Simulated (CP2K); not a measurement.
# Core excitations of 4-carboxypyridine, part 2 of 2

Wanted: line positions and strengths at the O K edge of 4-carboxypyridine.

CP2K 2026.2; core excitations of 4-carboxypyridine by linear-response TDDFT with core-valence separation.

So far. Step 2 (Relaxing the start structure): The optimisation converged. Bond lengths (Å): O1–C2 1.223, C2–O3 1.376, C2–C4 1.493, C4–C5 1.399, C4–C9 1.401, C5–C6 1.396, C6–N7 1.347, N7–C8 1.345, C8–C9 1.397, O–H 0.979, C–H 1.088 to 1.092.

### 4. GW2X correction, O K edge

Level of this step: core excitations by linear-response TDDFT with core-valence separation, all-electron GAPW, PBEh(45%), GW2X correction of the core level (CP2K).

Changed: GW2X switched on. The orbitals of the earlier run with this functional and basis are copied in, so most of the SCF is skipped.

Input file run.inp:

```
&GLOBAL
  PROJECT mol
  RUN_TYPE ENERGY
  PRINT_LEVEL LOW
  PREFERRED_DIAG_LIBRARY SCALAPACK
&END GLOBAL
&FORCE_EVAL
  &DFT
    BASIS_SET_FILE_NAME EMSL_BASIS_SETS
    POTENTIAL_FILE_NAME POTENTIAL
    AUTO_BASIS RI_XAS MEDIUM
    CHARGE 0
    &MGRID
      CUTOFF 300
      REL_CUTOFF 50
      NGRIDS 5
    &END MGRID
    &QS
      METHOD GAPW
    &END QS
    &POISSON
      PERIODIC NONE
      PSOLVER WAVELET
    &END POISSON
    &SCF
      SCF_GUESS RESTART
      EPS_SCF 1.0E-07
      MAX_SCF 60
    &END SCF
    &XC
      &XC_FUNCTIONAL
        &HYB_GGA_XC_PBEH
          _BETA 0.45
        &END HYB_GGA_XC_PBEH
      &END XC_FUNCTIONAL
      &HF
        FRACTION 0.45
        &MEMORY
          MAX_MEMORY 4800
        &END MEMORY
      &END HF
    &END XC
    &XAS_TDP
      &DONOR_STATES
        DEFINE_EXCITED BY_INDEX
        ATOM_LIST 1 3
        STATE_TYPES 1s 1s
        N_SEARCH 9
        LOCALIZE
      &END DONOR_STATES
      TAMM_DANCOFF T
      N_EXCITED 30
      GRID O 150 200
      &KERNEL
        RI_REGION 3
        &XC_FUNCTIONAL
          &HYB_GGA_XC_PBEH
            _BETA 0.45
          &END HYB_GGA_XC_PBEH
        &END XC_FUNCTIONAL
        &EXACT_EXCHANGE
          FRACTION 0.45
        &END EXACT_EXCHANGE
      &END KERNEL
      &GW2X
      &END GW2X
    &END XAS_TDP
    &LOCALIZE
    &END LOCALIZE
  &END DFT
  &SUBSYS
    &CELL
      ABC 14 14 14
      PERIODIC NONE
    &END CELL
    &TOPOLOGY
      &CENTER_COORDINATES
      &END CENTER_COORDINATES
    &END TOPOLOGY
    &COORD
      O     2.624926    0.883656   -0.479143
      C     1.892699    0.004555   -0.045803
      O     2.370209   -1.163950    0.500920
      C     0.400542    0.053552   -0.036657
      C    -0.249628    1.173120   -0.567702
      C    -1.644886    1.207382   -0.546990
      N    -2.413524    0.221964   -0.043954
      C    -1.772578   -0.849245    0.457275
      C    -0.382338   -0.984016    0.484986
      H     3.345778   -1.092841    0.449740
      H     0.333954    1.994156   -0.981732
      H    -2.179813    2.068614   -0.953462
      H    -2.407111   -1.643207    0.857958
      H     0.081771   -1.873742    0.904564
    &END COORD
    &KIND O
      BASIS_SET aug-cc-pVDZ
      POTENTIAL ALL
    &END KIND
    &KIND C
      BASIS_SET aug-cc-pVDZ
      POTENTIAL ALL
    &END KIND
    &KIND N
      BASIS_SET aug-cc-pVDZ
      POTENTIAL ALL
    &END KIND
    &KIND H
      BASIS_SET aug-cc-pVDZ
      POTENTIAL ALL
    &END KIND
  &END SUBSYS
&END FORCE_EVAL
```

The run is started by

```sh
OMP_NUM_THREADS=2 cp2k.psmp -i run.inp -o run.out
```

Numbers of over 12 decimals in the logs are rounded to 6 here.

The log of the run:

```text
 [... SCF ...]
 Total energy:                                              -436.448089
 [...]
  # Start of calculations for donor state of type 1s for atom   1 of kind O
    The following localized MO(s) have been associated with the donor state(s)
    based on the overlap with the components of a minimal STO basis:
                                             Spin   MO index     overlap(sum)
                                                1          2          0.99542
    The next best overlap for spin 1 is 0.00000 for MO with index    1
    Mulliken population analysis retricted to the associated MO(s) yields:
                                                  Spin  MO index     charge
                                                     1         2      0.996
    - GW2X correction for donor MO with spin  1 and MO index    2:
                             iteration                convergence (eV)
                                     1                       16.224201
                                     2                        5.360443
                                     3                        0.183295
                                     4                        0.000168
      Final GW2X shift for this donor MO (eV):   4.753339
    Calculations done:
    First singlet XAS excitation energy (eV):                531.709058
    Ionization potentials for XPS (GW2X):                    538.151661
  # Start of calculations for donor state of type 1s for atom   3 of kind O
    The following localized MO(s) have been associated with the donor state(s)
    based on the overlap with the components of a minimal STO basis:
                                             Spin   MO index     overlap(sum)
                                                1          1          0.99588
    The next best overlap for spin 1 is 0.00000 for MO with index    1
    Mulliken population analysis retricted to the associated MO(s) yields:
                                                  Spin  MO index     charge
                                                     1         1      0.996
    - GW2X correction for donor MO with spin  1 and MO index    1:
                             iteration                convergence (eV)
                                     1                       16.904316
                                     2                        4.298317
                                     3                        0.099104
                                     4                        0.000044
      Final GW2X shift for this donor MO (eV):   5.211951
    Calculations done:
    First singlet XAS excitation energy (eV):                535.247543
    Ionization potentials for XPS (GW2X):                    540.105017
  !===========================================================================!
  !     End of TDDFPT driven X-rays absorption spectroscopy calculations      !
  !===========================================================================!
 ENERGY| Total FORCE_EVAL ( QS ) energy [hartree]           -434.346123
```

Run time: 56 s. Hardware: 2 threads of Arm Neoverse V1, shared host; peak memory 3.6 GiB; 1.7 min of CPU time.

The closing ENERGY line (-434.346 Ha) differs from the SCF total energy (-436.448 Ha); it is printed after the GW2X step and isn't used here.

Against PBEh(45%) in aug-cc-pVDZ, the leading lines move by +4.75 eV (O1, to 531.71) and +5.21 eV (O3, to 535.25).

```
atom  GW2X shift (eV)  core ionisation energy (eV)  leading line (eV)  term value (eV)
  O1             4.75                       538.15             531.71             6.44
  O3             5.21                       540.11             535.25             4.86
```

### 5. Another functional, O K edge

Changed: functional from PBEh(45%) to PBE0.

Input file run.inp:

```
&GLOBAL
  PROJECT mol
  RUN_TYPE ENERGY
  PRINT_LEVEL LOW
  PREFERRED_DIAG_LIBRARY SCALAPACK
&END GLOBAL
&FORCE_EVAL
  &DFT
    BASIS_SET_FILE_NAME EMSL_BASIS_SETS
    POTENTIAL_FILE_NAME POTENTIAL
    AUTO_BASIS RI_XAS MEDIUM
    CHARGE 0
    &MGRID
      CUTOFF 300
      REL_CUTOFF 50
      NGRIDS 5
    &END MGRID
    &QS
      METHOD GAPW
    &END QS
    &POISSON
      PERIODIC NONE
      PSOLVER WAVELET
    &END POISSON
    &SCF
      SCF_GUESS ATOMIC
      EPS_SCF 1.0E-07
      MAX_SCF 60
    &END SCF
    &XC
      &XC_FUNCTIONAL
        &HYB_GGA_XC_PBEH
        &END HYB_GGA_XC_PBEH
      &END XC_FUNCTIONAL
      &HF
        FRACTION 0.25
        &MEMORY
          MAX_MEMORY 4800
        &END MEMORY
      &END HF
    &END XC
    &XAS_TDP
      &DONOR_STATES
        DEFINE_EXCITED BY_INDEX
        ATOM_LIST 1 3
        STATE_TYPES 1s 1s
        N_SEARCH 9
        LOCALIZE
      &END DONOR_STATES
      TAMM_DANCOFF T
      N_EXCITED 30
      GRID O 150 200
      &KERNEL
        RI_REGION 3
        &XC_FUNCTIONAL
          &HYB_GGA_XC_PBEH
          &END HYB_GGA_XC_PBEH
        &END XC_FUNCTIONAL
        &EXACT_EXCHANGE
          FRACTION 0.25
        &END EXACT_EXCHANGE
      &END KERNEL
    &END XAS_TDP
    &LOCALIZE
    &END LOCALIZE
  &END DFT
  &SUBSYS
    &CELL
      ABC 14 14 14
      PERIODIC NONE
    &END CELL
    &TOPOLOGY
      &CENTER_COORDINATES
      &END CENTER_COORDINATES
    &END TOPOLOGY
    &COORD
      O     2.624926    0.883656   -0.479143
      C     1.892699    0.004555   -0.045803
      O     2.370209   -1.163950    0.500920
      C     0.400542    0.053552   -0.036657
      C    -0.249628    1.173120   -0.567702
      C    -1.644886    1.207382   -0.546990
      N    -2.413524    0.221964   -0.043954
      C    -1.772578   -0.849245    0.457275
      C    -0.382338   -0.984016    0.484986
      H     3.345778   -1.092841    0.449740
      H     0.333954    1.994156   -0.981732
      H    -2.179813    2.068614   -0.953462
      H    -2.407111   -1.643207    0.857958
      H     0.081771   -1.873742    0.904564
    &END COORD
    &KIND O
      BASIS_SET aug-cc-pVDZ
      POTENTIAL ALL
    &END KIND
    &KIND C
      BASIS_SET aug-cc-pVDZ
      POTENTIAL ALL
    &END KIND
    &KIND N
      BASIS_SET aug-cc-pVDZ
      POTENTIAL ALL
    &END KIND
    &KIND H
      BASIS_SET aug-cc-pVDZ
      POTENTIAL ALL
    &END KIND
  &END SUBSYS
&END FORCE_EVAL
```

The log of the run:

```text
 [... SCF ...]
 Total energy:                                              -436.431830
 [...]
  # Start of calculations for donor state of type 1s for atom   1 of kind O
    The following localized MO(s) have been associated with the donor state(s)
    based on the overlap with the components of a minimal STO basis:
                                             Spin   MO index     overlap(sum)
                                                1          2          0.99454
[...]
Mulliken population analysis retricted to the associated MO(s) yields:
                                                  Spin  MO index     charge
                                                     1         1      0.995
    Calculations done:
    First singlet XAS excitation energy (eV):                521.037407
  !===========================================================================!
  !     End of TDDFPT driven X-rays absorption spectroscopy calculations      !
  !===========================================================================!
 ENERGY| Total FORCE_EVAL ( QS ) energy [hartree]           -436.431830
```

It took 2.5 min on 2 threads; peak memory 3.3 GiB; 4.5 min of CPU time.

Against PBEh(45%) in aug-cc-pVDZ, the leading lines move by -8.05 eV (O1, to 518.91) and -9.00 eV (O3, to 521.04); the strength of O1's goes from 0.0354 to 0.0254. The next line of O1 over the strength cut lies 3.18 eV higher, against 4.40.

### 6. Another basis, O K edge

Changed: basis from aug-cc-pVDZ to 6-31G*.

Input file run.inp:

```
&GLOBAL
  PROJECT mol
  RUN_TYPE ENERGY
  PRINT_LEVEL LOW
  PREFERRED_DIAG_LIBRARY SCALAPACK
&END GLOBAL
&FORCE_EVAL
  &DFT
    BASIS_SET_FILE_NAME EMSL_BASIS_SETS
    POTENTIAL_FILE_NAME POTENTIAL
    AUTO_BASIS RI_XAS MEDIUM
    CHARGE 0
    &MGRID
      CUTOFF 300
      REL_CUTOFF 50
      NGRIDS 5
    &END MGRID
    &QS
      METHOD GAPW
    &END QS
    &POISSON
      PERIODIC NONE
      PSOLVER WAVELET
    &END POISSON
    &SCF
      SCF_GUESS ATOMIC
      EPS_SCF 1.0E-07
      MAX_SCF 60
    &END SCF
    &XC
      &XC_FUNCTIONAL
        &HYB_GGA_XC_PBEH
          _BETA 0.45
        &END HYB_GGA_XC_PBEH
      &END XC_FUNCTIONAL
      &HF
        FRACTION 0.45
        &MEMORY
          MAX_MEMORY 4800
        &END MEMORY
      &END HF
    &END XC
    &XAS_TDP
      &DONOR_STATES
        DEFINE_EXCITED BY_INDEX
        ATOM_LIST 1 3
        STATE_TYPES 1s 1s
        N_SEARCH 9
        LOCALIZE
      &END DONOR_STATES
      TAMM_DANCOFF T
      N_EXCITED 30
      GRID O 150 200
      &KERNEL
        RI_REGION 3
        &XC_FUNCTIONAL
          &HYB_GGA_XC_PBEH
            _BETA 0.45
          &END HYB_GGA_XC_PBEH
        &END XC_FUNCTIONAL
        &EXACT_EXCHANGE
          FRACTION 0.45
        &END EXACT_EXCHANGE
      &END KERNEL
    &END XAS_TDP
    &LOCALIZE
    &END LOCALIZE
  &END DFT
  &SUBSYS
    &CELL
      ABC 14 14 14
      PERIODIC NONE
    &END CELL
    &TOPOLOGY
      &CENTER_COORDINATES
      &END CENTER_COORDINATES
    &END TOPOLOGY
    &COORD
      O     2.624926    0.883656   -0.479143
      C     1.892699    0.004555   -0.045803
      O     2.370209   -1.163950    0.500920
      C     0.400542    0.053552   -0.036657
      C    -0.249628    1.173120   -0.567702
      C    -1.644886    1.207382   -0.546990
      N    -2.413524    0.221964   -0.043954
      C    -1.772578   -0.849245    0.457275
      C    -0.382338   -0.984016    0.484986
      H     3.345778   -1.092841    0.449740
      H     0.333954    1.994156   -0.981732
      H    -2.179813    2.068614   -0.953462
      H    -2.407111   -1.643207    0.857958
      H     0.081771   -1.873742    0.904564
    &END COORD
    &KIND O
      BASIS_SET 6-31G*
      POTENTIAL ALL
    &END KIND
    &KIND C
      BASIS_SET 6-31G*
      POTENTIAL ALL
    &END KIND
    &KIND N
      BASIS_SET 6-31G*
      POTENTIAL ALL
    &END KIND
    &KIND H
      BASIS_SET 6-31G*
      POTENTIAL ALL
    &END KIND
  &END SUBSYS
&END FORCE_EVAL
```

The log of the run:

```text
 [... SCF ...]
 Total energy:                                              -436.377136
 [...]
  # Start of calculations for donor state of type 1s for atom   1 of kind O
    The following localized MO(s) have been associated with the donor state(s)
    based on the overlap with the components of a minimal STO basis:
                                             Spin   MO index     overlap(sum)
                                                1          2          0.99792
[...]
Mulliken population analysis retricted to the associated MO(s) yields:
                                                  Spin  MO index     charge
                                                     1         1      0.999
    Calculations done:
    First singlet XAS excitation energy (eV):                530.080247
  !===========================================================================!
  !     End of TDDFPT driven X-rays absorption spectroscopy calculations      !
  !===========================================================================!
 ENERGY| Total FORCE_EVAL ( QS ) energy [hartree]           -436.377136
```

It took 62 s on 2 threads; peak memory 1.6 GiB.

Against PBEh(45%) in aug-cc-pVDZ, the leading lines move by +0.04 eV (O1, to 527.00) and +0.04 eV (O3, to 530.08). The next line of O1 over the strength cut lies 5.07 eV higher, against 4.40.

```
                  atom  energy (eV)  states  strength, one atom
      O1 (bonded to C)       527.00       1              0.0353
                             532.07       1              0.0043
                             533.36       1              0.0050
                             534.72       1              0.0113
O3 (bonded to C and H)       530.08       1              0.0116
                             531.96       1              0.0310
                             533.75       1              0.0043
                             534.73       1              0.0400
```

### 7. Full TDDFT, O K edge

Changed: the Tamm–Dancoff approximation dropped. The orbitals of the earlier run with this functional and basis are copied in, so most of the SCF is skipped.

Input file run.inp:

```
&GLOBAL
  PROJECT mol
  RUN_TYPE ENERGY
  PRINT_LEVEL LOW
  PREFERRED_DIAG_LIBRARY SCALAPACK
&END GLOBAL
&FORCE_EVAL
  &DFT
    BASIS_SET_FILE_NAME EMSL_BASIS_SETS
    POTENTIAL_FILE_NAME POTENTIAL
    AUTO_BASIS RI_XAS MEDIUM
    CHARGE 0
    &MGRID
      CUTOFF 300
      REL_CUTOFF 50
      NGRIDS 5
    &END MGRID
    &QS
      METHOD GAPW
    &END QS
    &POISSON
      PERIODIC NONE
      PSOLVER WAVELET
    &END POISSON
    &SCF
      SCF_GUESS RESTART
      EPS_SCF 1.0E-07
      MAX_SCF 60
    &END SCF
    &XC
      &XC_FUNCTIONAL
        &HYB_GGA_XC_PBEH
          _BETA 0.45
        &END HYB_GGA_XC_PBEH
      &END XC_FUNCTIONAL
      &HF
        FRACTION 0.45
        &MEMORY
          MAX_MEMORY 4800
        &END MEMORY
      &END HF
    &END XC
    &XAS_TDP
      &DONOR_STATES
        DEFINE_EXCITED BY_INDEX
        ATOM_LIST 1 3
        STATE_TYPES 1s 1s
        N_SEARCH 9
        LOCALIZE
      &END DONOR_STATES
      TAMM_DANCOFF F
      N_EXCITED 30
      GRID O 150 200
      &KERNEL
        RI_REGION 3
        &XC_FUNCTIONAL
          &HYB_GGA_XC_PBEH
            _BETA 0.45
          &END HYB_GGA_XC_PBEH
        &END XC_FUNCTIONAL
        &EXACT_EXCHANGE
          FRACTION 0.45
        &END EXACT_EXCHANGE
      &END KERNEL
    &END XAS_TDP
    &LOCALIZE
    &END LOCALIZE
  &END DFT
  &SUBSYS
    &CELL
      ABC 14 14 14
      PERIODIC NONE
    &END CELL
    &TOPOLOGY
      &CENTER_COORDINATES
      &END CENTER_COORDINATES
    &END TOPOLOGY
    &COORD
      O     2.624926    0.883656   -0.479143
      C     1.892699    0.004555   -0.045803
      O     2.370209   -1.163950    0.500920
      C     0.400542    0.053552   -0.036657
      C    -0.249628    1.173120   -0.567702
      C    -1.644886    1.207382   -0.546990
      N    -2.413524    0.221964   -0.043954
      C    -1.772578   -0.849245    0.457275
      C    -0.382338   -0.984016    0.484986
      H     3.345778   -1.092841    0.449740
      H     0.333954    1.994156   -0.981732
      H    -2.179813    2.068614   -0.953462
      H    -2.407111   -1.643207    0.857958
      H     0.081771   -1.873742    0.904564
    &END COORD
    &KIND O
      BASIS_SET aug-cc-pVDZ
      POTENTIAL ALL
    &END KIND
    &KIND C
      BASIS_SET aug-cc-pVDZ
      POTENTIAL ALL
    &END KIND
    &KIND N
      BASIS_SET aug-cc-pVDZ
      POTENTIAL ALL
    &END KIND
    &KIND H
      BASIS_SET aug-cc-pVDZ
      POTENTIAL ALL
    &END KIND
  &END SUBSYS
&END FORCE_EVAL
```

The log of the run:

```text
 [... SCF ...]
 Total energy:                                              -436.448089
 [...]
  # Start of calculations for donor state of type 1s for atom   1 of kind O
    The following localized MO(s) have been associated with the donor state(s)
    based on the overlap with the components of a minimal STO basis:
                                             Spin   MO index     overlap(sum)
                                                1          2          0.99542
[...]
Mulliken population analysis retricted to the associated MO(s) yields:
                                                  Spin  MO index     charge
                                                     1         1      0.996
    Calculations done:
    First singlet XAS excitation energy (eV):                530.035372
  !===========================================================================!
  !     End of TDDFPT driven X-rays absorption spectroscopy calculations      !
  !===========================================================================!
 ENERGY| Total FORCE_EVAL ( QS ) energy [hartree]           -436.448089
```

The job ended after 51 s (2 threads; peak memory 3.3 GiB).

Against PBEh(45%) in aug-cc-pVDZ, the leading lines move by 0.00 eV (O1, to 526.96) and -0.01 eV (O3, to 530.03).

### 8. The O K edge level by level

```
           level  exact exchange (%)  O1 (eV)  O3 (eV)
            PBE0                  25   518.91   521.04
       PBEh(45%)                  45   526.96   530.04
PBEh(45%) + GW2X                  45   531.71   535.25
```

Leading lines.

### 9. What came out

| Quantity | Value |
| --- | --- |
| O 1s ionisation energy, PBEh(45%) + GW2X | O1 538.15 and O3 540.11 eV |
| O K edge, leading lines, PBEh(45%) + GW2X | O1 531.71 eV and O3 535.25 eV |

**Reading.** At the O K edge the leading line of O1 moves from 518.9 eV (PBE0) to 527.0 eV (PBEh(45%)); with GW2X it lies at 531.7 eV (PBEh(45%)). At PBEh(45%) + GW2X the leading lines run from O1 (bonded to C) to O3 (bonded to C and H) over 3.54 eV. Lines are vertical, at one geometry, with no vibrational structure. GW2X ionisation energies and lines can be off by 1 to 2 eV either way, and a good line position may hide errors that cancel. These values hold no scalar relativity, about 0.4 eV for O 1s. Rydberg lines, and the discretised continuum above threshold, depend on the basis and the box.

[Banner, clock and machine lines of the logs are left out without a mark of their own.]

[Logs are printed without paths, hosts, clocks, repeated set-up lines and the standing remarks that a program may print on its own settings, such as how far it seeks lower states.]

[Hosts, paths, dates, database ids (printed as entryN), source tags and the programs' standing remarks are cut or masked in the printed files.]
